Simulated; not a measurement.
# ZrSi (model cell, started as rocksalt type): from the cell to its phonons, part 2 of 2

Aim: the vibrations of ZrSi (model cell, started as rocksalt type), their spectra, and whether the structure is stable.

DFT PBEsol, scalar-relativistic, plane waves, PAW; PAW set soft_1.

So far. Step 3 (Tight relaxation): The forces vanish by symmetry and the pressure is 0.005 GPa, within the tolerances set. The cell now holds 19.05 Å³/atom. Step 4 (Modes at Γ): Before it was imposed, the acoustic sum rule was missed by 1.3e-5 eV/Å². Small misses are needed for a sound result but don't prove that mesh and cutoff are converged. The lowest optical mode is real, 362 cm⁻¹. The relaxed cell has a = 5.342 Å (conventional setting).

The structure was built from a prototype and need not be the compound's stable phase.

### 5. Phonons on a q mesh

Stability and thermal properties need the whole zone. Linear response on a 4×4×4 q mesh gives force constants as far as a supercell of that size would.

input.yaml reads:

```yaml
crystal:
  lattice:
    - [0.0, 2.6708369665, 2.6708369665]
    - [2.6708369665, 0.0, 2.6708369665]
    - [2.6708369665, 2.6708369665, 0.0]
  atoms:
    - { symbol: Zr, position: [0.0, 0.0, 0.0] }
    - { symbol: Si, position: [0.5, 0.5, 0.5] }
kpoints:
  mp_grid: { grid: [16, 16, 16] }
hamiltonian:
  xc: pbesol
  pseudopotentials: { kind: paw, paw: { folder: soft_1 }, xc_functional: pbe }
scf:
  occupations: { method: methfessel_paxton, width: 0.2 }
output:
  eigenvalues: true
phonons:
  method: dfpt
  qmesh: [4, 4, 4]
  temperatures: { t_max: 1000, t_step: 50 }
  qpath:
    path:
      - [[0.0, 0.0, 0.0], [0.5, 0.0, 0.5], [0.625, 0.25, 0.625]]
      - [[0.375, 0.375, 0.75], [0.0, 0.0, 0.0], [0.5, 0.5, 0.5], [0.5, 0.25, 0.75], [0.5, 0.0, 0.5]]
    npoints: 10
```

On the command line:

```
dft run input.yaml --threads 4 --pin off --max-ram 10240MiB --backend cpu --events-out ev --progress --plain --runs-dir out
```

Numbers of over 12 decimals in the logs are rounded to 6 here.

The log of the run:

```text
[...]
Crystal: 2 atoms, lattice volume = 38.104 Å³
Basis set: ecut = 420 eV, 725 PW (Γ), exchange–correlation on 54×54×54 points (8 copies of the dense FFT grid, shifted against one another)
Bands: 12, of which v1, the nominal top of the filled ones, is band 8 counted from 1 (7 counted from 0)
Symmetry: 48 space group operations
k-points: 145 of 4096
[...]
SCF iter   1: F=—  HF=-4751.730284 eV  |F-HF|=—  |Δ(HF+E_count)|=         —  Δρ=2.91e-2  dr2=3.31e-1  ethr=3.10e-3  ⟨swp⟩=5.1  Hψ=10306  notcnv=0
[...]
SCF iter   9: F=-4751.646445 eV  HF=-4751.646445 eV  |F-HF|=9.09e-13  |Δ(HF+E_count)|=  8.19e-12  S|Δr|=    0.00e0  Δρ=3.32e-8  dr2=4.08e-13  ethr=1.00e-12  ⟨swp⟩=5.0  Hψ=6308  notcnv=0
SCF 1 converged in 9 iterations: F = -4751.646445 eV  dr2 = 4.08e-13
[...]
SCF iter   1: F=—  HF=-4751.646445 eV  |F-HF|=—  |Δ(HF+E_count)|=         —  Δρ=1.17e-7  dr2=2.29e-12  ethr=1.14e-8  ⟨swp⟩=3.4  Hψ=16178  notcnv=0
eigensolver tolerance schedule: the retry pair's looser diagonalisation over-reported the residual by 795929.42 of it (diagonalisation noise at an unbounded share of the residual, at the tolerance the schedule requests for it); recorded, not acted on — ethr = c·dr2/N_el stays at c = 1.0e-1
[...]
SCF iter   2: F=-4751.646445 eV  HF=-4751.646445 eV  |F-HF|=9.09e-13  |Δ(HF+E_count)|=   3.83e-8  S|Δr|=    0.00e0  Δρ=3.91e-8  dr2=1.70e-13  ethr=1.00e-12  ⟨swp⟩=5.5  Hψ=6901  notcnv=0
SCF 2 converged in 2 iterations: F = -4751.646445 eV  dr2 = 1.70e-13
phonons: the bands overlap, so this run is a metal and interpolates without the dipole-dipole term. If the crystal is really an insulator or semiconductor, its LO-TO splitting is missing
NSCF: frozen V_eff on 145 k-points
WARN: eigensolver did not converge in 12 slots of this pass, the one above among them; of largest residual over every band (k=86): 1 band(s) unlocked (lowest unlocked band 11, counted from 0; max residual 5.23e-4 eV among the unlocked bands, 5.23e-4 eV over every band); of lowest unlocked band (k=14): band 11
[...]
DFPT response loops at q = (0, 0, 0) (fractional): preconditioner auto → Kerker (q_TF=auto, 2.361 Å⁻¹) (partly filled bands, converged f_vac=0.000); β = 1.00, the filter's whole step (`scf.mixing.beta` (0.50) is not read by the response loops under this deck's `scf.mixing.preconditioner`; to damp them name `kerker` or `kerker_dos`, under which they read `scf.mixing.beta`, and type it under 1.00, their step now; both keys bind the ground state too); Broyden in place of MSR1
[...]
SCF converged after 9 iterations
[...]
Free energy (F): -4751.646445 eV
[...]
Internal energy: -4751.647012 eV  (E = F + TS)
E sigma→0 (E₀):  -4751.646587 eV
Entropy (-TS):   0.000568 eV (0.284 meV/atom)
Fermi energy:    11.893997 eV
[...]
--- Band table (eV; the first three rows and the last of 145) ---
  k-point 0: bands = [... 4 lower, 2.2280, 11.8996, 11.8996, 11.8996, 12.5777, 12.5777, 14.3340, 14.3340]
  k-point 1: bands = [... 4 lower, 2.2986, 11.7046, 11.8871, 11.8871, 12.3621, 12.3621, 14.3038, 14.7139]
  k-point 2: bands = [... 4 lower, 2.5073, 11.1828, 11.5667, 11.5667, 12.3271, 12.3271, 14.2419, 15.5191]
  k-point 144: bands = [... 4 lower, 4.7899, 9.2943, 9.2943, 9.6779, 14.4263, 14.4263, 14.8882, 15.3944]
--- Phonons (Γ-DFPT): 2 representative perturbations + reference (Σ response iterations 6) ---
  ASR residual: 1.258e-5 → 0.000e0 eV/Å²; symmetrization residual: 3.278e-7 eV/Å²
  ASR residual per site (eV/Å²): 3.82e-6 1.26e-5
  Γ frequencies (cm⁻¹): 0.00 0.00 0.00 361.97 361.97 361.97
--- Phonons (arbitrary-q DFPT): 8 irreducible q on the 4×4×4 mesh ---
  q = [0.0000, 0.0000, 0.0000] (star 1, of the zone-centre solve; hermiticity 6.34e-8, symmetrization 1.28e-13): 0.00 0.00 0.00 361.97 361.97 361.97
  q = [0.0000, 0.0000, 0.2500] (star 8, 2 solved perturbations on 2176 of 4096 k-point pairs; hermiticity 1.42e-7, symmetrization 8.07e-14): 114.25 114.25 144.40 343.79 343.79 359.88
[...]
q = [0.0000, 0.2500, 0.2500] (star 6, 4 solved perturbations in 3616 linear systems a pass and spin channel, the states on 1160 of 4096 k-point pairs; hermiticity 7.73e-8, symmetrization 4.42e-14): 75.29 75.29 186.33 325.08 352.88 352.88
[...]
sum rule: each row above includes the acoustic sum rule's correction from the zone centre's row sums; it moved no ω² by more than (0.35 cm⁻¹)²
  mesh force constants: q→R imaginary residual 4.89e-18; ASR residual 1.258e-5 → 0.000e0 eV/Å²; symmetrization residual 1.776e-15 eV/Å²
  interpolated dispersion: 62 rows × 6 modes
  density of states and harmonic sums: on the 20×20×20 q-mesh, interpolated from the force constants of a 4×4×4 supercell (no non-analytic term)
  largest difference from the sums on the solved wave vectors: F 1.16e-2 eV, S 1.56e-5 and C_V 4.01e-6 eV/K
  zero-point energy: 0.091392 eV/cell   skipped modes (ω ≤ 0): 3   left out of the sums: 6.25e-5 of the cell's modes: C_V's classical limit lies that fraction below 3 k_B per atom; for a crystal, a wire or a layer, F and S can be off by more, and a phonons.interpolated_qmesh denser along its periods is the remedy for the sampling
```

The job ended after 5 min (4 threads of Arm Neoverse V2, shared host; peak memory 3.8 GiB; 19 min of CPU time).

This step gave:

```
lowest frequency on the path                               : 0 cm⁻¹
highest frequency on the path or at a solved wavevector    : 362 cm⁻¹
mean frequency                                             : 245.7 cm⁻¹
Debye temperature (second moment)                          : 493 K
logarithmic mean frequency                                 : 221.2 cm⁻¹
lowest mode on the q mesh (acoustic modes at Γ apart)      : 75.29 cm⁻¹
zero-point energy per atom                                 : 45.7 meV
heat capacity at 300 K                                     : 21.93 J/(mol atoms K)
vibrational entropy at 300 K                               : 25.07 J/(mol atoms K)
edges of the widest gap between branches, on path and mesh : 224.9, 319.6 cm⁻¹
```

Frequencies (cm⁻¹) solved at each irreducible wavevector; negative means imaginary. Frequencies by wavevector, by row:

```
q in reciprocal lattice units  star  mode 1  mode 2  mode 3  mode 4  mode 5  mode 6
                        0 0 0     1       0       0       0     362     362     362
                     0 0 0.25     8   114.2   114.2   144.4   343.8   343.8   359.9
                     0 0 -0.5     4   179.1   179.1   224.9     320     320   350.5
                  0 0.25 0.25     6    75.3    75.3   186.3   325.1   352.9   352.9
                  0 0.25 -0.5    24   152.5   156.1   176.8     333   335.4   354.3
                 0 0.25 -0.25    12    98.2     179   207.2   322.6   344.3   354.7
                  0 -0.5 -0.5     3   115.1   115.1   124.2   334.1   345.7   345.7
              0.25 -0.5 -0.25     6   123.8   123.8   199.6   337.2   348.9   348.9
```

Interpolated from a 4×4×4 q mesh. The phonon branches at the labelled points (cm⁻¹):

```
    point  branch 1  branch 2  branch 3  branch 4  branch 5  branch 6
        Γ         0         0         0       362       362       362
  halfway        75        75       186       325       353       353
        X       115       115       124       334       346       346
  halfway       127       130       132       338       342       349
        U       127       160       167       331       347       353
jump to K       127       160       167       331       347       353
  halfway        76       151       180       332       348       356
        Γ         0         0         0       362       362       362
  halfway       114       114       144       344       344       360
        L       179       179       225       320       320       350
  halfway       156       167       203       325       339       354
        W       124       124       200       337       349       349
  halfway       118       128       161       342       343       347
        X       115       115       124       334       346       346
```

The phonon branches as a text plot (rows in cm⁻¹):

```
    354 |*********     ***************************************
    339 |   ***   ********   *****          **       ************
    324 |      *****      ******              ***********
    309 |
    294 |
    279 |
    264 |
    249 |
    234 |
    219 |                                       *****
    204 |                   ****               *     *******
    189 |      ***         ****               *             *
    173 |                 **   **            *  *******      *
    158 |    **   **     **      *            **     ***
    143 |               *       *           *          **     *
    128 |   *       ********     *           *           ********
    113 |         *****     *     **       **               *****
     98 |        *           **   **       *
     83 |  *    *              **   *     *
     68 |    ***                 *  *    **
     53 | * *                     **     *
     38 |  *                        **  *
     23 | *                          *  *
      8 |*                            **
         Γ           X  U|K            Γ         L        W     X
```

Tetrahedra on a 20×20×20 mesh, mean over bins of 5 cm-1. Interpolated from a 4×4×4 q mesh. Table of phonon density of states by wavenumber; read off at these points:

```csv
wavenumber (cm⁻¹),phonon density of states (1/cm⁻¹/cell)
2,0
12,5.0e-5
28,4.5e-4
38,0.00102
52,0.00238
62,0.00373
78,0.00606
88,0.00806
102,0.0121
112,0.0180
128,0.0321
138,0.0246
152,0.0232
162,0.0248
178,0.0340
188,0.0169
198,0.0329
202,0.0229
212,0.00631
228,0
238,0
252,0
262,0
278,0
288,0
302,0
312,0
328,0.0737
338,0.0546
352,0.145
362,0.00552
```

The partial phonon density of states has structure finer than the step of the table below, so its rows give means over 20 cm⁻¹, whole bins alone (the curve runs from -10 to 383 cm⁻¹). Peaks (cm⁻¹: height): Si 326.0: 0.0643, 353.2: 0.103; Zr 125.9: 0.0247, 177.8: 0.0318, 197.5: 0.0301, 353.2: 0.0179.

Phonopy on the run's constants, 19x19x19 mesh, Gaussian sigma 2.8 cm-1. Interpolated from a 4×4×4 q mesh. Partial phonon density of states against wavenumber; means over each step; values in 1/cm⁻¹/cell:

```
wavenumber (cm⁻¹)       Si       Zr
                0   3.7e-6   1.6e-5
               20   6.9e-5   2.3e-4
               40   3.0e-4  0.00102
               60   7.6e-4  0.00274
               80  0.00135  0.00515
              100  0.00229  0.00946
              120  0.00450   0.0203
              140  0.00382   0.0207
              160  0.00259   0.0219
              180  0.00137   0.0247
              200   7.3e-4   0.0228
              220   8.9e-5  0.00314
              240        0   1.6e-6
              260        0        0
              280        0        0
              300   9.8e-7        0
              320   0.0298  0.00134
              340   0.0608  0.00886
              360   0.0415  0.00768
```

Second derivatives of the energy by pair, one row for each kind of neighbour of each atom listed. Each entry sums the pair over the periodic images of the supercell that the q mesh stands for, and in a polar crystal it holds the long-range dipole part too. Force constants by pair, by row:

| atom | neighbour | distance (Å) | third of the trace (eV/Å²) | along the pair's line (eV/Å²) |
| --- | --- | --- | --- | --- |
| Zr1 | itself | 0 | 12.07 | – |
| Zr1 | Si | 2.671 | -1.714 | -4.204 |
| Zr1 | Zr | 3.777 | -0.1339 | -0.5963 |
| Zr1 | Si | 4.626 | -0.0628 | -0.2352 |
| Zr1 | Zr | 5.342 | -0.1365 | -0.4471 |
| Zr1 | Si | 5.972 | 0.0289 | 0.0901 |
| Zr1 | Zr | 6.542 | 0.0223 | 0.071 |
| Si2 | itself | 0 | 10.85 | – |
| Si2 | Zr | 2.671 | -1.714 | -4.204 |
| Si2 | Si | 3.777 | -0.0196 | -0.1852 |
| Si2 | Zr | 4.626 | -0.0628 | -0.2352 |
| Si2 | Si | 5.342 | -0.1055 | -0.2398 |
| Si2 | Zr | 5.972 | 0.0289 | 0.0901 |
| Si2 | Si | 6.542 | 0.0225 | 0.0256 |

Harmonic thermodynamic functions per atom, from the density of states. Interpolated from a 4×4×4 q mesh. Thermodynamic functions, by row:

```csv
T (K),F_vib (meV/atom),S (J/mol-atom/K),C_V (J/mol-atom/K)
0,45.7,0,0
50,45.51,1.438,3.714
100,43.58,6.253,10.8
200,31.55,16.72,18.98
300,9.71,25.07,21.93
400,-19.77,31.57,23.16
500,-55.29,36.81,23.78
600,-95.77,41.18,24.12
700,-140.4,44.91,24.34
800,-188.7,48.17,24.48
900,-240.2,51.06,24.57
1000,-294.4,53.65,24.64
```

Harmonic mean-square displacement, third of the trace. Interpolated from a 4×4×4 q mesh. Mean square displacements, by row:

```
T (K)  Zr1 U_eq (Å²)  Si2 U_eq (Å²)
    0        0.00124        0.00217
  100        0.00184        0.00264
  300        0.00446        0.00507
  600        0.00869        0.00946
```

Symmetry leaves 8 wavevectors to solve. The lowest mode among them, the acoustic zeros apart, lies at q = (0, 0.25, 0.25) and is real, 75.3 cm⁻¹.

### 6. Another isotope, element Si, natural mass 28.085 amu

An isotope changes the mass and not the force constants, so no new electronic calculation is needed; the shifts show which modes move this element.

The same force constants with the mass of Si changed from 28.085 to 29.974 u (phonopy, no LO-TO term). Both lists are sorted by frequency; levels can cross, so a row need not hold one and the same mode. Modes under 3 cm⁻¹ are left out. Isotope shifts, by row:

```
          q  rank  natural mass (cm⁻¹)  changed mass (cm⁻¹)
      0 0 0     4                  362                353.1
      0 0 0     5                  362                353.1
      0 0 0     6                  362                353.1
   0 0 0.25     1                114.2                113.6
   0 0 0.25     2                114.2                113.6
   0 0 0.25     3                144.4                143.6
   0 0 0.25     4                343.8                334.7
   0 0 0.25     5                343.8                334.7
   0 0 0.25     6                359.9                350.3
   0 0 -0.5     1                179.1                179.1
   0 0 -0.5     2                179.1                179.1
   0 0 -0.5     3                224.9                224.9
   0 0 -0.5     4                  320                309.8
   0 0 -0.5     5                  320                309.8
   0 0 -0.5     6                350.5                339.3
0 0.25 0.25     1                75.29                74.76
0 0.25 0.25     2                75.29                74.76
0 0.25 0.25     3                186.3                186.2
0 0.25 0.25     4                325.1                  315
0 0.25 0.25     5                352.9                  344
0 0.25 0.25     6                352.9                  344
```

A mode of this element alone would shift by -3.20 %. The highest zone-centre frequency without the field goes from 362.0 to 353.1 cm⁻¹ (-2.4 %). The product of the frequency ratios over all optical modes at Γ is 0.929; the product rule, (m/m′)^(3k/2) (M′/M)^(3/2) with k = 1 such atoms and M the mass of the cell, gives 0.929.

### 7. Another isotope, element Zr, natural mass 91.222 amu

The same for Zr, from 91.22 to 95.91 u.

The same force constants with the mass of Zr changed from 91.222 to 95.908 u (phonopy, no LO-TO term). Both lists are sorted by frequency; levels can cross, so a row need not hold one and the same mode. Modes under 3 cm⁻¹ are left out. Isotope shifts, by row:

```
          q  rank  natural mass (cm⁻¹)  changed mass (cm⁻¹)
      0 0 0     4                  362                359.9
      0 0 0     5                  362                359.9
      0 0 0     6                  362                359.9
   0 0 0.25     1                114.2                111.9
   0 0 0.25     2                114.2                111.9
   0 0 0.25     3                144.4                141.4
   0 0 0.25     4                343.8                342.3
   0 0 0.25     5                343.8                342.3
   0 0 0.25     6                359.9                358.5
   0 0 -0.5     1                179.1                174.7
   0 0 -0.5     2                179.1                174.7
   0 0 -0.5     3                224.9                219.3
   0 0 -0.5     4                  320                  320
   0 0 -0.5     5                  320                  320
   0 0 -0.5     6                350.5                350.5
0 0.25 0.25     1                75.29                 73.8
0 0.25 0.25     2                75.29                 73.8
0 0.25 0.25     3                186.3                181.8
0 0.25 0.25     4                325.1                324.9
0 0.25 0.25     5                352.9                351.1
0 0.25 0.25     6                352.9                351.1
```

A mode of this element alone would shift by -2.47 %. The highest zone-centre frequency without the field goes from 362.0 to 359.9 cm⁻¹ (-0.6 %). The product of the frequency ratios over all optical modes at Γ is 0.983; the product rule, (m/m′)^(3k/2) (M′/M)^(3/2) with k = 1 such atoms and M the mass of the cell, gives 0.983.

### 8. What came out

```
space group after relaxation (within 0.01 Å)            : Fm-3m
volume per atom                                         : 19.1 Å³
electronic character                                    : no gap on this mesh
highest optical mode at the zone centre (no LO-TO term) : 362 cm⁻¹
lowest optical zone-centre mode                         : 362 cm⁻¹
lowest mode on the q mesh (acoustic modes at Γ apart)   : 75.3 cm⁻¹
highest frequency on the path or at a solved wavevector : 362 cm⁻¹
zero-point energy per atom                              : 45.7 meV
heat capacity at 300 K                                  : 21.9 J/(mol atoms K)
vibrational entropy at 300 K                            : 25.1 J/(mol atoms K)
Debye temperature (second moment)                       : 493 K
imaginary modes on the 4×4×4 q mesh                     : none
```

The structure is a minimum as far as tested: no mode is imaginary at the 8 irreducible wavevectors of the 4×4×4 mesh, and the softest away from the acoustic zeros lies at 75 cm⁻¹. The optical modes at Γ form one degenerate level at 362 cm⁻¹. The highest mode in this list at Γ, 362.0 cm⁻¹, is mostly motion of Si (76 % of the kinetic energy). On the path and the mesh, the widest gap between branches runs from 225 to 320 cm⁻¹. With no gap, or one that is small against the smearing, the frequencies hang on the k mesh and the smearing, most of all near Kohn anomalies. The PAW files were made for PBE and serve the other functionals too. A phonon run warned that its eigensolver left some bands unconverged in a pass. The starting cell was built on a prototype and not taken from a measurement, so the phase need not exist. These are harmonic frequencies at zero temperature: anharmonic shifts, linewidths and thermal expansion are left out.

[Logs are printed without paths, hosts, clocks, repeated set-up lines and the standing remarks that a program may print on its own settings, such as how far it seeks lower states.]

[Hosts, paths, dates, database ids (printed as entryN), source tags and the programs' standing remarks are cut or masked in the printed files.]
